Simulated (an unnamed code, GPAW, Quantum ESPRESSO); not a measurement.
**Simulated XPS, UPS and emission spectra of GaCo**

Aim: the valence spectrum of GaCo from He I to hard X-rays, and which orbitals make each feature.

Main program and level: unnamed code, Quantum ESPRESSO 7.5 and GPAW 26.7.0; DFT, LDA, plane-wave PAW, default files, scalar-relativistic, in the first sound run; inputs show where later runs differ.

### Step 1. Starting point

The structure is cubic, space group Pm-3m (No. 221). Conventional cell: a = 2.878 Å, b = 2.878 Å, c = 2.878 Å, α = 90.00°, β = 90.00°, γ = 90.00°. Ga has 8 Co at 2.49 Å nearest. Nearest to Co lie 8 Ga at 2.49 Å. Farther neighbours are not listed.

### Step 2. Self-consistent run, DOS and bands

First the ground state, then the DOS by atom and shell, which the cross sections turn into spectra. The DOS is taken on a denser mesh than the density.

Contents of input.yaml:

```yaml
crystal:
  lattice:
    - [2.878, 0.0, 0.0]
    - [0.0, 2.878, 0.0]
    - [0.0, 0.0, 2.878]
  atoms:
    - { symbol: Ga, position: [0.5, 0.5, 0.5] }
    - { symbol: Co, position: [0.0, 0.0, 0.0], spin: 2.0 }
magnetization:
  spin_polarized: true
kpoints:
  mp_grid: { grid: [14, 14, 14] }
  band_path:
    path:
      - [[0.0, 0.0, 0.0], [0.0, 0.5, 0.0], [0.5, 0.5, 0.0], [0.0, 0.0, 0.0], [0.5, 0.5, 0.5], [0.0, 0.5, 0.0]]
      - [[0.5, 0.5, 0.5], [0.5, 0.5, 0.0]]
    npoints: 15
scf:
  occupations: { method: fermi_dirac, width: 0.05 }
  n_extra_bands: 8
hamiltonian:
  xc: lda
  pseudopotentials: { kind: paw }
output:
  forces: true
  stress: true
  dos:
    projected: true
    de: 0.05
    e_range: [-30, 12]
    nscf_kmesh: { grid: [22, 22, 22] }
  fatbands: true
```

Launch:

```
$ dft run input.yaml --threads 4 --pin off --max-ram 8192MiB --backend cpu --events-out ev --progress --plain --runs-dir out
```

Numbers of over 12 decimals in the logs are rounded to 6 here.

Output:

```text
scf.n_extra_bands = 8 over 15 filled bands (N_el = 30.0): the run solves 23 bands
Engine: dft, aarch64-unknown-linux-gnu
Pseudopotentials: kind: paw
Pseudopotential: Ga, paw, valence charge 13, recommended cutoff 420 eV (normal), Ga.paw
Pseudopotential: Co, paw, valence charge 17, recommended cutoff 420 eV (normal), Co.paw
Functional definition: SPW92
  exchange = slater_x
  correlation = pw_c
Crystal: 2 atoms, lattice volume = 23.838 Å³
Basis set: ecut = 420 eV, 461 PW (Γ)
Bands: 23, of which v1, the nominal top of the filled ones, is band 15 counted from 1 (14 counted from 0)
Symmetry: 48 space group operations
Space group: Pm-3m (ITA 221), of the structure as read, at distance tolerance 2.9e-5 Å
Magnetic group: BNS 221.92 (UNI 1594), of the structure as read, at distance tolerance 2.9e-5 Å
k-points: 120 of 2744
Non-local potential: Ga, projectors of the file, l = 0: 2, l = 1: 2, l = 2: 3, l = 3: 1
Non-local potential: Co, projectors of the file, l = 0: 3, l = 1: 2, l = 2: 3, l = 3: 1
PAW form: soft (Blöchl's): semilocal exchange-correlation on the pseudo side does not see the compensation charge
PAW frozen core: Ga, regenerated for the run's functional, and the local potential with it (the file was generated under x = pbe(κ = 0.804, μ = 0.219515), c = pbe(β = 0.066725))
PAW frozen core: Co, regenerated for the run's functional, and the local potential with it (the file was generated under x = pbe(κ = 0.804, μ = 0.219515), c = pbe(β = 0.066725))
PAW one-centre angular grid: Ga, 590 points (default); XC on 64 Gauss nodes
PAW one-centre angular grid: Co, 590 points (default); XC on 64 Gauss nodes
Initial density: superposition of atomic densities (chi_scale 0.1, normalization cell)
Starting moments: Σ|m| = 2 μB on 1 of 2 sites
Initial wavefunctions: pseudopotential atomic-orbital guess
Functional: x = slater, c = lda
iter 1 solved again at ethr=2.86e-3 eV; its pass at ethr=3.10e-3 eV (dr2=8.57e-1 eV) is discarded
SCF iter   1: F=—  HF=-8769.515530 eV  |F-HF|=—  |Δ(HF+E_count)|=         —  Δρ=1.91e-1 (↑1.91e-1 ↓1.29e-1)  dr2=8.57e-1  dr2_m=5.44e0  M=0.239 μB ∫|m|=0.322 μB  β_m=0.30  ethr=2.86e-3  ⟨swp⟩=1.0  Hψ=32418  notcnv=0
Mixer restart at iter 1: flushing history
preconditioner: auto → none  [metal: Δε(μ)=0.010 eV  Ē_g=17.780 eV  σ=0.050 eV  W_gap=0.05  n_scr=6 (ndim 8)  ℏωp=35.7 eV  f_vac=0.000  D(μ)=1.68/eV (n_scr^D=18)  sad-step TF]
SCF iter   2: F=—  HF=-8769.246679 eV  |F-HF|=—  |Δ(HF+E_count)|=   2.69e-1  Δρ=1.19e-1 (↑1.04e-1 ↓1.19e-1)  dr2=3.60e-1  dr2_m=2.64e0  M=0.250 μB ∫|m|=0.327 μB  β_m=0.58  ethr=2.86e-3  ⟨swp⟩=2.1  Hψ=7799  notcnv=0
SCF iter   3: F=—  HF=-8772.039677 eV  |F-HF|=—  |Δ(HF+E_count)|=    2.79e0  Δρ=1.55e-1 (↑1.55e-1 ↓7.46e-2)  dr2=7.59e0  dr2_m=3.71e-1  M=0.079 μB ∫|m|=0.130 μB  β_m=0.42  ethr=1.20e-3  ⟨swp⟩=3.7  Hψ=14415  notcnv=0  defer=302
SCF iter   4: F=—  HF=-8770.400371 eV  |F-HF|=—  |Δ(HF+E_count)|=    1.64e0  Δρ=1.90e-2 (↑5.47e-3 ↓1.90e-2)  dr2=4.40e-2  dr2_m=3.11e-2  M=0.086 μB ∫|m|=0.120 μB  β_m=0.45  ethr=1.20e-3  ⟨swp⟩=3.0  Hψ=13823  notcnv=0  defer=435
SCF iter   5: F=—  HF=-8770.428447 eV  |F-HF|=—  |Δ(HF+E_count)|=   2.81e-2  Δρ=8.89e-3 (↑1.63e-3 ↓8.89e-3)  dr2=1.51e-2  dr2_m=3.49e-3  M=0.046 μB ∫|m|=0.068 μB  β_m=0.72  ethr=1.47e-4  ⟨swp⟩=2.1  Hψ=8837  notcnv=0  defer=446
SCF iter   6: F=—  HF=-8770.427017 eV  |F-HF|=—  |Δ(HF+E_count)|=   1.43e-3  Δρ=4.54e-3 (↑2.83e-3 ↓4.54e-3)  dr2=8.71e-3  dr2_m=2.04e-4  M=-0.007 μB ∫|m|=0.007 μB  β_m=0.69  ethr=5.04e-5  ⟨swp⟩=2.1  Hψ=10615  notcnv=0  defer=446
SCF iter   7: F=—  HF=-8770.429163 eV  |F-HF|=—  |Δ(HF+E_count)|=   2.15e-3  Δρ=1.61e-3 (↑1.61e-3 ↓1.51e-3)  dr2=1.61e-3  dr2_m=3.44e-6  M=0.002 μB ∫|m|=0.003 μB  β_m=0.84  ethr=2.90e-5  ⟨swp⟩=2.1  Hψ=7518  notcnv=0  defer=442
SCF iter   8: F=—  HF=-8770.429457 eV  |F-HF|=—  |Δ(HF+E_count)|=   2.94e-4  Δρ=6.08e-4 (↑6.08e-4 ↓2.04e-4)  dr2=1.12e-4  dr2_m=9.61e-6  M=0.003 μB ∫|m|=0.004 μB  β_m=0.89  ethr=5.37e-6  ⟨swp⟩=1.9  Hψ=6355  notcnv=0  defer=442
SCF iter   9: F=—  HF=-8770.429468 eV  |F-HF|=—  |Δ(HF+E_count)|=   1.05e-5  Δρ=2.47e-4 (↑1.94e-4 ↓2.47e-4)  dr2=5.98e-7  dr2_m=1.06e-5  M=0.001 μB ∫|m|=0.002 μB  β_m=0.82  ethr=3.74e-7  ⟨swp⟩=2.0  Hψ=6753  notcnv=0  defer=442
SCF iter  10: F=—  HF=-8770.429467 eV  |F-HF|=—  |Δ(HF+E_count)|=   7.87e-7  Δρ=5.97e-5 (↑5.97e-5 ↓2.65e-5)  dr2=2.28e-7  dr2_m=3.92e-7  M=0.000 μB ∫|m|=0.000 μB  β_m=0.91  ethr=1.99e-9  ⟨swp⟩=2.2  Hψ=8963  notcnv=0  defer=442
SCF iter  11: F=—  HF=-8770.429467 eV  |F-HF|=—  |Δ(HF+E_count)|=   6.64e-8  Δρ=2.23e-5 (↑4.87e-6 ↓2.23e-5)  dr2=1.42e-7  dr2_m=1.92e-8  M=0.000 μB ∫|m|=0.000 μB  β_m=0.91  ethr=7.60e-10  ⟨swp⟩=2.0  Hψ=6962  notcnv=0  defer=442
SCF iter  12: F=—  HF=-8770.429467 eV  |F-HF|=—  |Δ(HF+E_count)|=   2.50e-8  Δρ=1.12e-5 (↑2.50e-6 ↓1.12e-5)  dr2=1.35e-8  dr2_m=9.77e-9  M=0.000 μB ∫|m|=0.000 μB  β_m=0.79  ethr=4.73e-10  ⟨swp⟩=1.6  Hψ=5791  notcnv=0  defer=442
SCF iter  13: F=—  HF=-8770.429467 eV  |F-HF|=—  |Δ(HF+E_count)|=  5.53e-10  Δρ=3.61e-6 (↑3.61e-6 ↓3.04e-6)  dr2=4.99e-11  dr2_m=2.41e-9  M=0.000 μB ∫|m|=0.000 μB  β_m=0.90  ethr=4.51e-11  ⟨swp⟩=1.8  Hψ=6139  notcnv=0  defer=442
SCF iter  14: F=—  HF=-8770.429467 eV  |F-HF|=—  |Δ(HF+E_count)|=  1.86e-10  Δρ=8.94e-7 (↑8.94e-7 ↓6.96e-7)  dr2=1.37e-11  dr2_m=1.37e-10  M=-0.000 μB ∫|m|=0.000 μB  β_m=0.93  ethr=1.00e-12  ⟨swp⟩=2.1  Hψ=8158  notcnv=0  defer=442
SCF iter  15: F=-8770.429467 eV  HF=-8770.429467 eV  |F-HF|=1.82e-12  |Δ(HF+E_count)|=  1.09e-11  Δρ=5.57e-8 (↑5.57e-8 ↓1.32e-8)  dr2=7.45e-13  dr2_m=1.23e-13  M=-0.000 μB ∫|m|=0.000 μB  ethr=1.00e-12  ⟨swp⟩=6.0  Hψ=19949  notcnv=0
SCF 1 converged in 15 iterations: F = -8770.429467 eV  dr2 = 7.45e-13
  greatest PAW one-centre occupation: 1.002 electrons in one spin orbital (limit 2), on the Co atom at site 1 (counted from 0), in its partial waves of l = 1
WARN: the starting moments were not kept: the SCF closed with an absolute magnetisation of 1.4e-6 μB, where they sum to 2 μB in size (1 site). That is at most 0.1 of that sum. Measured as dr2_m measures the in/out step, that magnetisation stands 4.7e-12 eV from none, at or under the dr2_threshold of 1.0e-7 eV: it is no larger than a step whose dr2_m would equal this threshold. The system may hold no moment; this SCF  [...]
NSCF: frozen V_eff on 92 k-points
NSCF: frozen V_eff on 364 k-points
SCF converged after 15 iterations
Magnetization: -0.0000 μB (15.0000 up, 15.0000 down)
Absolute magnetization: 0.0000 μB (∫|ρ↑−ρ↓|, with the PAW one-centre terms)
Spin contamination: 0.0000 ħ² per cell (⟨S²⟩ above its minimum at these occupations)
Per-site moments (μB) at R_I (Å): [(5.463495872114594e-8, 1.028124), (-1.295697223169159e-6, 1.028124)]
Free energy (F): -8770.429467 eV
Harris-Foulkes:  -8770.429467 eV  (|F-HF|=1.82e-12)
Internal energy: -8770.418094 eV  (E = F + TS)
E sigma→0 (E₀):  -8770.423780 eV
Entropy (-TS):   -0.011373 eV (-5.687 meV/atom)
Fermi energy:    16.503899 eV
--- Per-component energies (eV) ---
  E_band       = -225.317458
  E_kinetic    = 573.919595
  E_local      = -4491.584226  (includes V_loc(G=0)·N_el)
  E_nonlocal   = 891.800846
  E_hartree    = 1987.865645
  E_xc         = -227.336397
  E_vxc        = -264.464116  (∫ρ·V_xc dr)
  E_paw        = -3369.613785  (= ΣΔE_a)
  E_vpaw       = -910.720683  (= ΣTr[D̂ρ^β])
  E_aug_tail   = -0.000094  (compensation charges beyond the density's cutoff)
  E_ewald      = -4137.616408
  E_core_change = 2.146731  (= ΣΔE_core)
  E_smearing   = -0.011373  (= −TS)
  E_closure    = 0.000000  (closes the sum)
  Σ components = -8770.429467   (vs F -8770.429467, Δ=0.00e0)
--- Forces (eV/Å), atoms counted from 1 ---
  atom   1  Ga     0.00000000    -0.00000000     0.00000000
  atom   2  Co    -0.00000000     0.00000000    -0.00000000
  max |Σ_I F_I| component: 3.17e-29 eV/Å
--- Stress (GPa, compression-positive) ---
      -13.278872       0.000000      -0.000000
        0.000000     -13.278872       0.000000
        0.000000       0.000000     -13.278872
  P = ⅓ Tr σ = -13.2789 GPa (-132.789 kbar)
--- Band table (eV; the first three rows and the last of 240) ---
  k-point 0 ↑: bands = [... 11 lower, 13.9323, 15.7911, 15.7911, 15.7911, 21.6291, 21.6291, 21.6291, 27.6209, ... 4 higher]
  k-point 1 ↑: bands = [... 11 lower, 13.9428, 15.7242, 15.7242, 15.7914, 20.8927, 21.8014, 21.8014, 27.6378, ... 4 higher]
  k-point 2 ↑: bands = [... 11 lower, 13.9724, 15.5496, 15.5496, 15.7922, 19.4287, 22.2922, 22.2922, 27.6885, ... 4 higher]
  k-point 119 ↓: bands = [... 11 lower, 12.4122, 16.2767, 16.2767, 16.9578, 20.3822, 20.3822, 20.3822, 21.3254, ... 4 higher]
```

Wall time 6.2 s (4 threads of Arm Neoverse V2, shared host); peak memory 0.41 GiB.

In the SCF lines HF is the Harris–Foulkes energy and dr2 the Hartree energy of the density residual, in eV; the loop may stop once dr2 is under the threshold and the program's other checks hold. Hψ counts applications of the Hamiltonian.

Numbers from this step:

| Property | Result |
| --- | --- |
| free energy | -8770.4295 eV |
| energy at zero smearing | -8770.4238 eV |
| smearing term TS | 0.01137 eV |
| Fermi energy | 16.50 eV |
| symmetry operations | 48 |
| pressure | -13.28 GPa |
| zero of energy | Fermi level |
| share of occupied states in no projected shell | 0.0055 of the occupied states in the window |
| DOS at the Fermi level | 1.020 states/eV/cell |

The electronic bands at the labelled points (eV, zero at the Fermi level; # counts the bands kept):

| point | up #4 | up #5 | up #6 | up #7 | down #4 | down #5 | down #6 | down #7 |
| --- | --- | --- | --- | --- | --- | --- | --- | --- |
| Γ | -0.71 | -0.71 | -0.71 | 5.13 | -0.71 | -0.71 | -0.71 | 5.13 |
| 0.47 of the way | -1.24 | -1.24 | -0.70 | 1.24 | -1.24 | -1.24 | -0.70 | 1.24 |
| X | -1.74 | -1.74 | -0.70 | 0.09 | -1.74 | -1.74 | -0.70 | 0.09 |
| 0.47 of the way | -2.06 | -1.50 | -0.93 | 0.05 | -2.06 | -1.50 | -0.93 | 0.05 |
| M | -2.48 | -1.20 | -1.20 | -0.26 | -2.48 | -1.20 | -1.20 | -0.26 |
| 0.47 of the way | -1.79 | -1.29 | -0.99 | 1.23 | -1.79 | -1.29 | -0.99 | 1.23 |
| Γ | -0.71 | -0.71 | -0.71 | 5.13 | -0.71 | -0.71 | -0.71 | 5.13 |
| 0.47 of the way | -1.67 | -1.42 | -1.42 | 3.09 | -1.67 | -1.42 | -1.42 | 3.09 |
| R | -0.22 | -0.22 | 0.46 | 3.88 | -0.22 | -0.22 | 0.46 | 3.88 |
| 0.47 of the way | -1.48 | -1.19 | -0.29 | 0.30 | -1.48 | -1.19 | -0.29 | 0.30 |
| X | -1.74 | -1.74 | -0.70 | 0.09 | -1.74 | -1.74 | -0.70 | 0.09 |
| jump to R | -0.22 | -0.22 | 0.46 | 3.88 | -0.22 | -0.22 | 0.46 | 3.88 |
| 0.47 of the way | -1.38 | -0.24 | 0.74 | 0.74 | -1.38 | -0.24 | 0.74 | 0.74 |
| M | -2.48 | -1.20 | -1.20 | -0.26 | -2.48 | -1.20 | -1.20 | -0.26 |

Of the projections kept (Ga s, Ga p, Co s, Co d, not projected), the largest for each band there; the rest of the weight can lie on other orbitals:

| point | up #4 | up #5 | up #6 | up #7 | down #4 | down #5 | down #6 | down #7 |
| --- | --- | --- | --- | --- | --- | --- | --- | --- |
| Γ | Co d 0.99 | Co d 0.99 | Co d 0.99 | Ga p 0.96 | Co d 0.99 | Co d 0.99 | Co d 0.99 | Ga p 0.96 |
| X | Co d 0.94 | Co d 0.94 | Co d 1.00 | Co d 0.88 | Co d 0.94 | Co d 0.94 | Co d 1.00 | Co d 0.88 |
| M | Co d 0.80 | Co d 0.98 | Co d 0.98 | Co d 1.00 | Co d 0.80 | Co d 0.98 | Co d 0.98 | Co d 1.00 |
| Γ | Co d 0.99 | Co d 0.99 | Co d 0.99 | Ga p 0.96 | Co d 0.99 | Co d 0.99 | Co d 0.99 | Ga p 0.96 |
| R | Co d 1.00 | Co d 1.00 | Ga s 0.99 | not projected 1.00 | Co d 1.00 | Co d 1.00 | Ga s 0.99 | not projected 1.00 |
| X | Co d 0.94 | Co d 0.94 | Co d 1.00 | Co d 0.88 | Co d 0.94 | Co d 0.94 | Co d 1.00 | Co d 0.88 |

The DOS has structure finer than the step of the table below, so its rows give means over 2 eV, whole bins alone (the curve runs from -16.7 to 11.9 eV). Peaks (eV: height): total -15.0: 36.4, -1.1: 6.30; Co 3d -2.6: 2.59, -1.1: 6.00, 0.1: 2.46; Ga 4p -3.8: 0.738, -3.0: 0.586, 0.1: 0.360, 5.6: 0.420; Ga 4s -15.0: 0.0376, -8.0: 0.271, 0.9: 0.129, 2.6: 0.305; Co 4s 0.1: 0.0875, 3.9: 0.151, 7.8: 0.135, 11.8: 0.121.

* holds the states left over by the projection beside any projected weight of its own. Table of DOS by E, zero at the Fermi level; means over each step; values in states/eV/cell:

| E (eV) | total | Co 3d | Ga 4p | Ga 4s | Co 4s | Co 4p* | Ga 3d |
| --- | --- | --- | --- | --- | --- | --- | --- |
| -14 | 2.54 | 0.00501 | 0.00476 | 0.00234 | 0.00114 | 2.3e-4 | 2.53 |
| -12 | 0.0577 | 6.7e-5 | 0.0100 | 0.0257 | 0.0215 | 2.9e-4 | 8.0e-5 |
| -10 | 0.236 | 0.00338 | 0.0771 | 0.102 | 0.0498 | 0.00205 | 0.00140 |
| -8 | 0.414 | 0.0330 | 0.129 | 0.212 | 0.0309 | 0.00495 | 0.00405 |
| -6 | 0.425 | 0.104 | 0.153 | 0.136 | 0.0254 | 0.00351 | 0.00293 |
| -4 | 0.979 | 0.443 | 0.420 | 0.0545 | 0.0442 | 0.0113 | 0.00520 |
| -2 | 2.97 | 2.62 | 0.262 | 0.00938 | 0.0274 | 0.0387 | 0.0107 |
| 0 | 1.57 | 1.30 | 0.176 | 0.0352 | 0.0277 | 0.0263 | 0.00430 |
| 2 | 0.608 | 0.211 | 0.188 | 0.145 | 0.0296 | 0.0338 | 0.00130 |
| 4 | 0.757 | 0.126 | 0.270 | 0.150 | 0.128 | 0.0818 | 0.00207 |
| 6 | 0.757 | 0.0712 | 0.411 | 0.0587 | 0.109 | 0.106 | 0.00147 |
| 8 | 0.718 | 0.0375 | 0.360 | 0.0227 | 0.128 | 0.169 | 9.3e-4 |
| 10 | 0.641 | 0.0170 | 0.255 | 0.00848 | 0.0991 | 0.261 | 4.1e-4 |

Sums over each group's atoms; a table of it gives point samples, which can step over narrow peaks. DOS of the group against E, zero at the Fermi level; values in states/eV:

| E (eV) | Co2: Co 3d | Ga1: Ga 4p | Ga1: Ga 4s | Co2: Co 4s | Ga1: Ga 3d |
| --- | --- | --- | --- | --- | --- |
| -14 | 0 | 0 | 0 | 0 | 0 |
| -12 | 0 | 0.00191 | 0.0171 | 0.0169 | 0 |
| -10 | 0.00269 | 0.0781 | 0.100 | 0.0508 | 0.00136 |
| -8 | 0.0287 | 0.138 | 0.260 | 0.0329 | 0.00519 |
| -6 | 0.118 | 0.149 | 0.138 | 0.0258 | 0.00288 |
| -4 | 0.527 | 0.540 | 0.0593 | 0.0639 | 0.00570 |
| -2 | 1.46 | 0.105 | 8.9e-4 | 0.0361 | 0.00540 |
| 0 | 0.890 | 0.147 | 0.00942 | 0.0228 | 0.00184 |
| 2 | 0.131 | 0.161 | 0.0939 | 0.0117 | 9.1e-4 |
| 4 | 0.123 | 0.276 | 0.141 | 0.148 | 0.00234 |
| 6 | 0.0708 | 0.418 | 0.0567 | 0.103 | 0.00147 |
| 8 | 0.0367 | 0.363 | 0.0217 | 0.131 | 9.4e-4 |
| 10 | 0.0178 | 0.274 | 0.00848 | 0.0992 | 4.0e-4 |

Simulated valence spectra by photon energy, shown to 13 eV, since a deeper line would dwarf them at some energies; the 100 % can be that line's tail at the edge; this run's widths, added to any smearing of the DOS itself: Gaussian 0.3 eV, Lorentzian 0.2 eV plus 0.03 an eV of depth. Table of intensity by binding energy, zero at the Fermi level; values in % of the maximum within 13 eV:

| binding energy (eV) | 21.2 eV | 100 eV | 1486.7 eV | 5414.7 eV | 9251.7 eV |
| --- | --- | --- | --- | --- | --- |
| -1.0 | 1.56 | 1.46 | 1.77 | 2.06 | 1.24 |
| -0.5 | 2.86 | 2.66 | 3.04 | 3.30 | 1.90 |
| 0.0 | 12.0 | 10.7 | 11.5 | 12.0 | 6.65 |
| 0.5 | 33.3 | 31.6 | 32.5 | 29.4 | 14.6 |
| 1.0 | 95.9 | 96.1 | 96.0 | 76.5 | 33.8 |
| 1.5 | 84.0 | 81.9 | 82.9 | 72.4 | 35.3 |
| 2.0 | 53.3 | 49.8 | 51.4 | 47.7 | 24.0 |
| 2.5 | 56.4 | 44.9 | 49.2 | 52.1 | 27.2 |
| 3.0 | 43.4 | 24.7 | 32.5 | 54.2 | 35.6 |
| 3.5 | 37.2 | 18.2 | 27.4 | 62.0 | 46.5 |
| 4.0 | 31.9 | 13.3 | 23.1 | 64.0 | 51.1 |
| 4.5 | 17.4 | 6.13 | 13.6 | 49.2 | 42.5 |
| 5.0 | 12.8 | 4.28 | 11.1 | 46.7 | 42.0 |
| 5.5 | 10.6 | 3.72 | 10.9 | 51.7 | 48.3 |
| 6.0 | 9.72 | 3.83 | 12.5 | 67.7 | 65.4 |
| 6.5 | 8.80 | 3.59 | 13.7 | 81.6 | 80.3 |
| 7.0 | 7.66 | 2.92 | 13.8 | 88.2 | 87.7 |
| 7.5 | 7.32 | 2.44 | 14.4 | 96.9 | 96.8 |
| 8.0 | 6.82 | 2.03 | 14.3 | 97.9 | 97.9 |
| 8.5 | 6.00 | 1.67 | 12.3 | 81.6 | 81.1 |
| 9.0 | 5.24 | 1.48 | 10.9 | 69.3 | 68.4 |
| 9.5 | 4.49 | 1.40 | 10.1 | 60.7 | 59.5 |
| 10.0 | 3.72 | 1.41 | 9.55 | 53.6 | 52.2 |
| 10.5 | 2.89 | 1.51 | 9.27 | 47.1 | 45.4 |
| 11.0 | 1.85 | 1.71 | 9.22 | 40.3 | 38.3 |
| 11.5 | - | 2.05 | 9.44 | 32.1 | 29.4 |
| 12.0 | - | 2.59 | 10.1 | 20.8 | 16.8 |
| 12.5 | - | 3.59 | 12.7 | 14.8 | 8.79 |

Maxima picked by a test of local sharpness, so broad peaks and shoulders can be missing; peaks within 0.45 eV of a curve's cut are left out. Valence peaks, by row:

| photon energy (eV) | binding energy (eV) | height (% of the maximum within 13 eV) | main shell | its share (%) |
| --- | --- | --- | --- | --- |
| 21.2 | 3.7 | 38.38 | Ga 4p | 57.92 |
| 21.2 | 2.55 | 56.97 | Co 3d | 71.09 |
| 21.2 | 1.1 | 100 | Co 3d | 92.3 |
| 100 | 15 | 171.6 | Ga 3d | 99.66 |
| 100 | 2.45 | 45.6 | Co 3d | 98.96 |
| 100 | 1.1 | 100 | Co 3d | 99.42 |
| 1487 | 15 | 589.5 | Ga 3d | 99.74 |
| 1487 | 7.75 | 14.63 | Ga 4s | 63.57 |
| 1487 | 3.65 | 27.87 | Co 3d | 58.51 |
| 1487 | 2.5 | 49.51 | Co 3d | 86.09 |
| 1487 | 1.1 | 100 | Co 3d | 94.72 |
| 5415 | 15 | 460 | Ga 3d | 98.29 |
| 5415 | 7.8 | 100 | Ga 4s | 86.08 |
| 5415 | 3.8 | 69.05 | Ga 4p | 34.21 |
| 5415 | 2.7 | 54.77 | Co 3d | 41.16 |
| 5415 | 1.15 | 81.27 | Co 3d | 73.97 |
| 9252 | 15 | 163.7 | Ga 3d | 95.41 |
| 9252 | 7.8 | 100 | Ga 4s | 89.8 |
| 9252 | 3.8 | 53.55 | Ga 4s | 45.67 |
| 9252 | 1.25 | 37.43 | Co 3d | 50.73 |

Shapes are the site's partial DOS without matrix elements, which overweights lines from ligand s bands. Table of intensity by emission energy less the core level's binding energy, zero at the Fermi level; read off at these points; values in % of the unpolarised maximum:

| emission energy less the core level's binding energy (eV) | Ga K-beta valence | Ga L3-N1 | Co L-alpha |
| --- | --- | --- | --- |
| -16.50 | 2.44 | 1.73 | 0.132 |
| -16.00 | 2.97 | 2.29 | 0.184 |
| -15.50 | 3.66 | 3.43 | 0.343 |
| -15.00 | 4.24 | 4.72 | 0.571 |
| -14.50 | 4.40 | 4.22 | 0.339 |
| -14.00 | 4.49 | 3.98 | 0.216 |
| -13.50 | 4.86 | 4.61 | 0.188 |
| -13.00 | 5.63 | 6.11 | 0.187 |
| -12.50 | 6.93 | 9.30 | 0.198 |
| -12.00 | 8.95 | 16.1 | 0.217 |
| -11.50 | 11.8 | 25.3 | 0.245 |
| -11.00 | 15.3 | 33.9 | 0.285 |
| -10.50 | 19.1 | 41.9 | 0.344 |
| -10.00 | 23.1 | 50.0 | 0.430 |
| -9.50 | 26.9 | 59.1 | 0.553 |
| -9.00 | 30.6 | 69.9 | 0.733 |
| -8.50 | 34.0 | 83.5 | 1.00 |
| -8.00 | 36.9 | 97.0 | 1.41 |
| -7.68 | 38.6 | 100.0 | 1.75 |
| -7.50 | 39.5 | 99.3 | 1.97 |
| -7.00 | 42.3 | 92.7 | 2.67 |
| -6.50 | 45.9 | 82.6 | 3.51 |
| -6.00 | 51.1 | 66.5 | 4.03 |
| -5.50 | 58.2 | 49.2 | 4.33 |
| -5.00 | 68.0 | 38.4 | 5.33 |
| -4.50 | 80.9 | 33.0 | 7.89 |
| -4.00 | 94.0 | 30.4 | 15.1 |
| -3.50 | 99.9 | 26.2 | 21.2 |
| -3.00 | 95.6 | 18.7 | 29.7 |
| -2.50 | 82.1 | 11.1 | 48.4 |
| -2.00 | 65.8 | 7.40 | 58.1 |
| -1.50 | 53.7 | 7.04 | 87.3 |
| -1.18 | 47.1 | 6.15 | 99.5 |
| -1.00 | 43.4 | 5.51 | 95.7 |
| -0.50 | 33.1 | 4.21 | 40.2 |
| 0.00 | 23.9 | 3.10 | 15.5 |
| 0.50 | 16.7 | 2.10 | 5.61 |
| 1.00 | 12.0 | 1.64 | 3.09 |

(Continued in part 2 of 8.)

[Logs are printed without paths, hosts, clocks, repeated set-up lines and the standing remarks that a program may print on its own settings, such as how far it seeks lower states.]

[Hosts, paths, dates, database ids (printed as entryN), source tags and the programs' standing remarks are cut or masked in the printed files.]

[Maps of the electrostatic potential energy from the unnamed code leave out the sawtooth potential of an applied field or a dipole correction, so their vacuum need not be flat; work functions include it.]

[Peak lists hold at most the 14 tallest peaks of each spectrum; further lines can be left out.]
